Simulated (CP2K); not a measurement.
# Inner-shell spectrum of 1,3-cyclohexadiene

Where do the core excitations of 1,3-cyclohexadiene lie (C K edge), and which settings decide that?

Program: CP2K 2026.2. Level of theory: linear-response TDDFT with core-valence separation, all-electron GAPW. Results are calculated unless marked as measured.

## (1) The structure

Bond lengths: C1–C2 1.503 Å, C2–C3 1.340 Å, C3–C4 1.441 Å, C4–C5 1.340 Å, C1–C6 1.541 Å, C5–C6 1.503 Å, C1–H7 1.097 Å, C1–H8 1.097 Å, C2–H9 1.086 Å, C3–H10 1.086 Å, C4–H11 1.086 Å, C5–H12 1.086 Å, C6–H13 1.097 Å, C6–H14 1.097 Å. Angles: C1–C2–C3 122.5°, C1–C2–H9 117.7°, C3–C2–H9 119.8°, C2–C1–C6 115.1°, C2–C1–H7 108.0°, C2–C1–H8 109.1°, C6–C1–H7 109.2°, C6–C1–H8 108.8°, H7–C1–H8 106.3°, C2–C3–C4 121.4°, C2–C3–H10 120.8°, C4–C3–H10 117.8°, C3–C4–C5 121.4°, C3–C4–H11 117.8°.

## (2) Geometry

The start structure is a rough guess, built from the bonding pattern.

Contents of run.inp:

```
&GLOBAL
  PROJECT mol
  RUN_TYPE GEO_OPT
  PRINT_LEVEL LOW
  PREFERRED_DIAG_LIBRARY SCALAPACK
&END GLOBAL
&MOTION
  &GEO_OPT
    OPTIMIZER BFGS
    MAX_ITER 60
    MAX_FORCE 6.0E-4
    MAX_DR 6.0E-3
    RMS_DR 3.0E-3
  &END GEO_OPT
&END MOTION
&FORCE_EVAL
  &DFT
    BASIS_SET_FILE_NAME BASIS_MOLOPT_UZH
    POTENTIAL_FILE_NAME POTENTIAL_UZH
    CHARGE 0
    &MGRID
      CUTOFF 320
      REL_CUTOFF 40
    &END MGRID
    &SCF
      EPS_SCF 1.0E-6
      MAX_SCF 60
    &END SCF
    &XC
      &XC_FUNCTIONAL PBE
      &END XC_FUNCTIONAL
    &END XC
  &END DFT
  &SUBSYS
    &CELL
      ABC 12 12 12
      PERIODIC XYZ
    &END CELL
    &TOPOLOGY
      &CENTER_COORDINATES
      &END CENTER_COORDINATES
    &END TOPOLOGY
    &COORD
      C    -1.059800   -0.667000    0.443100
      C     0.306000   -1.270000    0.618500
      C     1.427300   -0.627300    0.263900
      C     1.386700    0.697700   -0.301300
      C     0.225600    1.283300   -0.625600
      C    -1.103200    0.612900   -0.414300
      H    -1.463500   -0.447100    1.439400
      H    -1.727800   -1.414100   -0.002200
      H     0.367400   -2.259200    1.062500
      H     2.401000   -1.085600    0.410500
      H     2.331900    1.204100   -0.473400
      H     0.225600    2.274000   -1.070400
      H    -1.795700    1.325900    0.049000
      H    -1.521700    0.372400   -1.399700
    &END COORD
    &KIND C
      BASIS_SET TZV2P-MOLOPT-PBE-GTH-q4
      POTENTIAL GTH-PBE-q4
    &END KIND
    &KIND H
      BASIS_SET TZV2P-MOLOPT-PBE-GTH-q1
      POTENTIAL GTH-PBE-q1
    &END KIND
  &END SUBSYS
&END FORCE_EVAL
```

The run is started by

```console
$ OMP_NUM_THREADS=2 cp2k.psmp -i run.inp -o run.out
```

Numbers of over 12 decimals in the logs are rounded to 6 here.

What it wrote:

```text
 [... set-up and first SCF ...]
    15 DIIS/Diag.  0.23E-06    1.2     0.00000020       -38.8460808326 -1.65E-12
  *** SCF run converged in    15 steps ***
  Electronic density on regular grids:        -32.0000000000       -0.0000000000
  Core density on regular grids:               31.9999999975       -0.0000000025
  Total charge density on r-space grids:       -0.0000000025
  Total charge density g-space grids:          -0.0000000025
  Overlap energy of the core charge distribution:               4.16116e-06
[...]
Total charge density on r-space grids:       -0.0000000024
  Total charge density g-space grids:          -0.0000000024
  Overlap energy of the core charge distribution:               3.50139e-06
  Self energy of the core charge distribution:                -91.240725
  Core Hamiltonian energy:                                     28.987344
  Hartree energy:                                              36.702912
  Exchange-correlation energy:                                -13.299047
  Total energy:                                               -38.849512
 ENERGY| Total FORCE_EVAL ( QS ) energy [hartree]            -38.849512
```

The job ended after 4.6 min (2 threads of Arm Neoverse V1, shared host; peak memory 1 GiB; 7.9 min of CPU time).

The optimisation converged. Bond lengths (Å): C1–C2 1.509, C1–C6 1.537, C2–C3 1.349, C3–C4 1.463, C4–C5 1.349, C5–C6 1.509, C–H 1.091 to 1.108.

## (3) C K edge, PBEh(45%), aug-cc-pVDZ

One atom of each bonding pattern is excited: C1 (bonded to 2 C and 2 H), counted 2 times, C2 (bonded to 2 C and H), counted 2 times and C3 (bonded to 2 C and H), counted 2 times.

Contents of run.inp:

```
&GLOBAL
  PROJECT mol
  RUN_TYPE ENERGY
  PRINT_LEVEL LOW
  PREFERRED_DIAG_LIBRARY SCALAPACK
&END GLOBAL
&FORCE_EVAL
  &DFT
    BASIS_SET_FILE_NAME EMSL_BASIS_SETS
    POTENTIAL_FILE_NAME POTENTIAL
    AUTO_BASIS RI_XAS MEDIUM
    CHARGE 0
    &MGRID
      CUTOFF 300
      REL_CUTOFF 50
      NGRIDS 5
    &END MGRID
    &QS
      METHOD GAPW
    &END QS
    &POISSON
      PERIODIC NONE
      PSOLVER WAVELET
    &END POISSON
    &SCF
      SCF_GUESS ATOMIC
      EPS_SCF 1.0E-07
      MAX_SCF 60
    &END SCF
    &XC
      &XC_FUNCTIONAL
        &HYB_GGA_XC_PBEH
          _BETA 0.45
        &END HYB_GGA_XC_PBEH
      &END XC_FUNCTIONAL
      &HF
        FRACTION 0.45
        &MEMORY
          MAX_MEMORY 6000
        &END MEMORY
      &END HF
    &END XC
    &XAS_TDP
      &DONOR_STATES
        DEFINE_EXCITED BY_INDEX
        ATOM_LIST 1 2 3
        STATE_TYPES 1s 1s 1s
        N_SEARCH 6
        LOCALIZE
      &END DONOR_STATES
      TAMM_DANCOFF T
      N_EXCITED 30
      GRID C 150 200
      &KERNEL
        RI_REGION 3
        &XC_FUNCTIONAL
          &HYB_GGA_XC_PBEH
            _BETA 0.45
          &END HYB_GGA_XC_PBEH
        &END XC_FUNCTIONAL
        &EXACT_EXCHANGE
          FRACTION 0.45
        &END EXACT_EXCHANGE
      &END KERNEL
    &END XAS_TDP
    &LOCALIZE
    &END LOCALIZE
  &END DFT
  &SUBSYS
    &CELL
      ABC 13 13 13
      PERIODIC NONE
    &END CELL
    &TOPOLOGY
      &CENTER_COORDINATES
      &END CENTER_COORDINATES
    &END TOPOLOGY
    &COORD
      C    -1.055553   -0.574445    0.531990
      C     0.254726   -1.323321    0.520760
      C     1.396536   -0.689686    0.182629
      C     1.377977    0.720548   -0.205858
      C     0.217167    1.328812   -0.524612
      C    -1.075936    0.550706   -0.514380
      H    -1.205815   -0.147596    1.543790
      H    -1.899401   -1.259873    0.368172
      H     0.273498   -2.362313    0.853301
      H     2.352492   -1.213862    0.219675
      H     2.321283    1.265958   -0.258597
      H     0.206565    2.368807   -0.854817
      H    -1.932661    1.217000   -0.338998
      H    -1.230878    0.119265   -1.523054
    &END COORD
    &KIND C
      BASIS_SET aug-cc-pVDZ
      POTENTIAL ALL
    &END KIND
    &KIND H
      BASIS_SET aug-cc-pVDZ
      POTENTIAL ALL
    &END KIND
  &END SUBSYS
&END FORCE_EVAL
```

What it wrote:

```text
[banner, memory and clock lines left out]
 [... set-up lines ...]
 [... banner ...]
 TOTAL NUMBERS AND MAXIMUM NUMBERS
  Total number of            - Atomic kinds:                                   2
                             - Atoms:                                         14
                             - Shell sets:                                    88
                             - Shells:                                        94
                             - Primitive Cartesian functions:                158
                             - Cartesian basis functions:                    222
                             - Spherical basis functions:                    210
  Maximum angular momentum of the orbital basis functions:                     2
 SCF PARAMETERS         Density guess:                                    ATOMIC
                        max_scf:                                              60
                        max_scf_history:                                       0
                        max_diis:                                              4
                        eps_scf:                                        1.00E-07
                        eps_scf_history:                                0.00E+00
                        eps_diis:                                       1.00E-01
                        eps_eigval:                                     1.00E-05
                        level_shift [a.u.]:                             0.000000
                        Mixing method:                           DIRECT_P_MIXING
                        No outer SCF
 Extrapolation method: initial_guess
 Number of electrons:                                                         44
 Number of occupied orbitals:                                                 22
 Number of molecular orbitals:                                                22
 Number of orbital functions:                                                210
 Number of independent orbital functions:                                    210
 SCF WAVEFUNCTION OPTIMIZATION
  Step     Update method      Time    Convergence         Total energy    Change
     1 P_Mix/Diag. 0.40E+00   21.3     1.51511073      -235.0392836888 -2.35E+02
     2 P_Mix/Diag. 0.40E+00    4.0     0.88124911      -234.0515682180  9.88E-01
     3 P_Mix/Diag. 0.40E+00    4.0     0.53250872      -233.6131059193  4.38E-01
     4 P_Mix/Diag. 0.40E+00    3.9     0.32150638      -233.4092026834  2.04E-01
     5 P_Mix/Diag. 0.40E+00    3.9     0.19251033      -233.3088481656  1.00E-01
     6 P_Mix/Diag. 0.40E+00    3.9     0.11417995      -233.2567871651  5.21E-02
     7 P_Mix/Diag. 0.40E+00    3.9     0.06704301      -233.2285796876  2.82E-02
     8 DIIS/Diag.  0.16E-02    3.9     0.05571214      -233.2127854292  1.58E-02
     9 DIIS/Diag.  0.15E-03    3.9     0.00020732      -233.1908026893  2.20E-02
    10 DIIS/Diag.  0.20E-03    3.9     0.00043377      -233.1908025572  1.32E-07
    11 DIIS/Diag.  0.74E-04    3.9     0.00024200      -233.1908028012 -2.44E-07
    12 DIIS/Diag.  0.92E-05    3.9     0.00001787      -233.1908028300 -2.89E-08
    13 DIIS/Diag.  0.27E-05    3.9     0.00000904      -233.1908028303 -2.94E-10
    14 DIIS/Diag.  0.71E-06    4.0     0.00000122      -233.1908028304 -2.60E-11
    15 DIIS/Diag.  0.73E-06    3.9     0.00000070      -233.1908028304 -1.88E-12
    16 DIIS/Diag.  0.23E-06    4.0     0.00000019      -233.1908028304 -6.82E-13
    17 DIIS/Diag.  0.13E-06    3.9     0.00000012      -233.1908028304 -3.98E-13
    18 DIIS/Diag.  0.49E-07    3.9     0.00000006      -233.1908028304 -2.84E-14
  *** SCF run converged in    18 steps ***
  Electronic density on regular grids:        -32.7816557886       11.2183442114
  Core density on regular grids:               44.0000000000       -0.0000000000
  Hard and soft densities (Lebedev):         -252.8995841073     -241.6812395469
  Total Rho_soft + Rho1_hard - Rho1_soft      -44.0000003490
  Total charge density (r-space):              -0.0000003490
  Total Rho_soft + Rho0_soft (g-space):        -0.0000004194
  Overlap energy of the core charge distribution:               1.31238e-05
  Self energy of the core charge distribution:               -185.960271
  Core Hamiltonian energy:                                    -40.144905
  Hartree energy:                                              75.992503
  Exchange-correlation energy:                                 -8.152871
  Hartree-Fock Exchange energy:                               -15.263477
  GAPW| Exc from hard and soft atomic rho1:                   -11.849980
  GAPW| local Eh = 1 center integrals:                        -47.811815
  Total energy:                                              -233.190803
  !===========================================================================!
  !                              XAS TDP                                      !
  !    Starting TDDFPT driven X-rays absorption spectroscopy calculations     !
  !===========================================================================!
  # Create and initialize the XAS_TDP environment
 LOCALIZE| The spread relative to a set of orbitals is computed
 LOCALIZE| Orbitals to be localized: Those with index between          1 and        6
 LOCALIZE| Spread defined by the Berry phase operator
 LOCALIZE| Optimal unitary transformation generated by Jacobi algorithm
  XAS_TDP| Reference calculation: Restricted Closed-Shell Kohn-Sham
  XAS_TDP| Tamm-Dancoff Approximation (TDA): On
  XAS_TDP| Transition Dipole Representation: VELOCITY
  XAS_TDP| EPS_PGF_XAS: 1.0E-05 (= EPS_PGF_ORB)
  XAS_TDP| EPS_FILTER: 1.0E-10
  XAS_TDP| Radial Grid(s) Info: Kind,  na,  nr
                                   C, 150, 200
  XAS_TDP| RI Region's Radius:  3.00 Ang
  XAS_TDP| XC Kernel Functional(s) used for the kernel:
 [... set-up lines ...]
  XAS_TDP| Exact Exchange Kernel: Yes
  EXACT_EXCHANGE| Scale: 0.450
  EXACT_EXCHANGE| Potential : Coulomb
  EXACT_EXCHANGE| EPS_SCREENING: 1.0E-08
  XAS_TDP| Overlap matrix occupation:  1.00
  # Localizing core orbitals for better identification
    Spread Functional     sum_in -w_i ln(|z_in|^2)    sum_in w_i(1-|z_in|^2)
                          sum_in w_i(1-|z_in|^2)/n
    Initial Spread (Berry) :                12.5400663858       12.0479424346
                                             2.0079904058
    Localization by iterative Jacobi rotation
    Localization  for spin   1 converged in      3 iterations
    Spread Functional     sum_in -w_i ln(|z_in|^2)    sum_in w_i(1-|z_in|^2)
                          sum_in w_i(1-|z_in|^2)/n
    Total Spread (Berry) :                   0.5905637286        0.5899304487
                                             0.0983217415
  # Diagonalize localized MOs wrt the KS matrix in the subspace of each excited
    atom for better donor state identification.
  # Assign the relevant subset of the    6  lowest energy MOs to excited atoms
                    Associated    Associated        Distance to   MO spread (Ang^2)
  Spin  MO index    atom index     atom kind    MO center (Ang)   -w_i ln(|z_ij|^2)
     1         1             2             C          5.242E-06           2.756E-02
     1         3             1             C          7.038E-06           2.756E-02
     1         5             3             C          4.994E-06           2.757E-02
  # Integrating the xc kernel on the atomic grids ...
      Excited atom, natoms in RI_REGION:
                 1                   11
                 2                   11
                 3                   10
  # Computing the RI 3-center Coulomb integrals ...
  # Computing the RI 3-center Exchange integrals for batch    1(/   2) of 2 atoms of kind: C
  # Start of calculations for donor state of type 1s for atom   2 of kind C
    The following localized MO(s) have been associated with the donor state(s)
    based on the overlap with the components of a minimal STO basis:
                                             Spin   MO index     overlap(sum)
                                                1          1          0.98140
    The next best overlap for spin 1 is 0.00000 for MO with index    1
    Mulliken population analysis retricted to the associated MO(s) yields:
                                                  Spin  MO index     charge
                                                     1         1      0.980
    Calculations done:
    First singlet XAS excitation energy (eV):                280.753090
  # Start of calculations for donor state of type 1s for atom   3 of kind C
    The following localized MO(s) have been associated with the donor state(s)
    based on the overlap with the components of a minimal STO basis:
                                             Spin   MO index     overlap(sum)
                                                1          5          0.97915
    The next best overlap for spin 1 is 0.00000 for MO with index    1
    Mulliken population analysis retricted to the associated MO(s) yields:
                                                  Spin  MO index     charge
                                                     1         5      0.978
    Calculations done:
    First singlet XAS excitation energy (eV):                281.036772
  # Computing the RI 3-center Exchange integrals for batch    2(/   2) of 1 atoms of kind: C
  # Start of calculations for donor state of type 1s for atom   1 of kind C
    The following localized MO(s) have been associated with the donor state(s)
    based on the overlap with the components of a minimal STO basis:
                                             Spin   MO index     overlap(sum)
                                                1          3          0.98728
    The next best overlap for spin 1 is 0.00000 for MO with index    1
    Mulliken population analysis retricted to the associated MO(s) yields:
                                                  Spin  MO index     charge
                                                     1         3      0.987
    Calculations done:
    First singlet XAS excitation energy (eV):                282.919558
  !===========================================================================!
  !     End of TDDFPT driven X-rays absorption spectroscopy calculations      !
  !===========================================================================!
 ENERGY| Total FORCE_EVAL ( QS ) energy [hartree]           -233.190803
```

The job ended after 1.7 min (2 threads; peak memory 2.3 GiB; 3.2 min of CPU time).

210 basis functions. The leading line of an atom is its first one with 35 % of the strongest within 2.5 eV of its lowest line over the strength cut. The first lines with a strength over 0.0015, states within 0.01 eV together:

```csv
atom,energy (eV),states,"strength, one atom"
"C1 (bonded to 2 C and 2 H), 2 alike",283.93,1,0.0094
,284.53,1,0.0202
,285.46,1,0.0018
,286.16,1,0.0019
,286.49,1,0.0112
,286.79,1,0.0027
,286.92,1,0.0048
"C2 (bonded to 2 C and H), 2 alike",280.75,1,0.0500
,284.08,1,0.0095
,284.94,1,0.0021
,285.97,1,0.0034
,286.43,1,0.0034
,286.58,1,0.0016
,286.73,1,0.0073
"C3 (bonded to 2 C and H), 2 alike",281.04,1,0.0404
,284.00,1,0.0095
,284.38,1,0.0146
,284.99,1,0.0048
,285.68,1,0.0016
,286.50,1,0.0032
,286.74,1,0.0052
```

On this uncorrected scale the thresholds (GW2X ionisation energy less its shift, from the run below) lie at C1 285.9, C2 285.9 and C3 285.8 eV; lines above them are discretised continuum.

Broadened with Gaussians of full width 0.5 eV, alike atoms added (oscillator strength per eV; rows of zeros left out):

```csv
E (eV),sum,C1,C2,C3
280.25,0.012,0.000,0.011,0.000
280.50,0.099,0.000,0.092,0.006
280.75,0.249,0.000,0.188,0.061
281.00,0.245,0.000,0.095,0.150
281.25,0.104,0.000,0.012,0.092
281.50,0.014,0.000,0.000,0.014
281.75,0.001,0.000,0.000,0.001
282.50,0.001,0.001,0.000,0.000
282.75,0.004,0.004,0.000,0.000
283.00,0.005,0.005,0.000,0.000
283.25,0.002,0.002,0.000,0.000
283.50,0.008,0.005,0.001,0.002
283.75,0.054,0.025,0.011,0.018
284.00,0.117,0.036,0.033,0.047
284.25,0.133,0.042,0.026,0.064
284.50,0.132,0.076,0.006,0.050
284.75,0.074,0.046,0.006,0.021
285.00,0.044,0.013,0.012,0.019
285.25,0.029,0.010,0.008,0.011
285.50,0.028,0.012,0.007,0.010
285.75,0.034,0.010,0.013,0.011
286.00,0.035,0.012,0.017,0.007
286.25,0.063,0.030,0.019,0.013
286.50,0.121,0.056,0.037,0.028
286.75,0.155,0.078,0.047,0.030
287.00,0.156,0.108,0.033,0.015
287.25,0.138,0.088,0.036,0.015
287.50,0.129,0.073,0.032,0.024
287.75,0.102,0.053,0.022,0.027
288.00,0.069,0.035,0.017,0.017
288.25,0.062,0.037,0.011,0.013
288.50,0.108,0.075,0.017,0.017
288.75,0.176,0.094,0.045,0.037
289.00,0.180,0.052,0.064,0.064
```

(Part 1 of 2 ends here.)

[Banner, clock and machine lines of the logs are left out without a mark of their own.]

[Logs are printed without paths, hosts, clocks, repeated set-up lines and the standing remarks that a program may print on its own settings, such as how far it seeks lower states.]

[Hosts, paths, dates, database ids (printed as entryN), source tags and the programs' standing remarks are cut or masked in the printed files.]
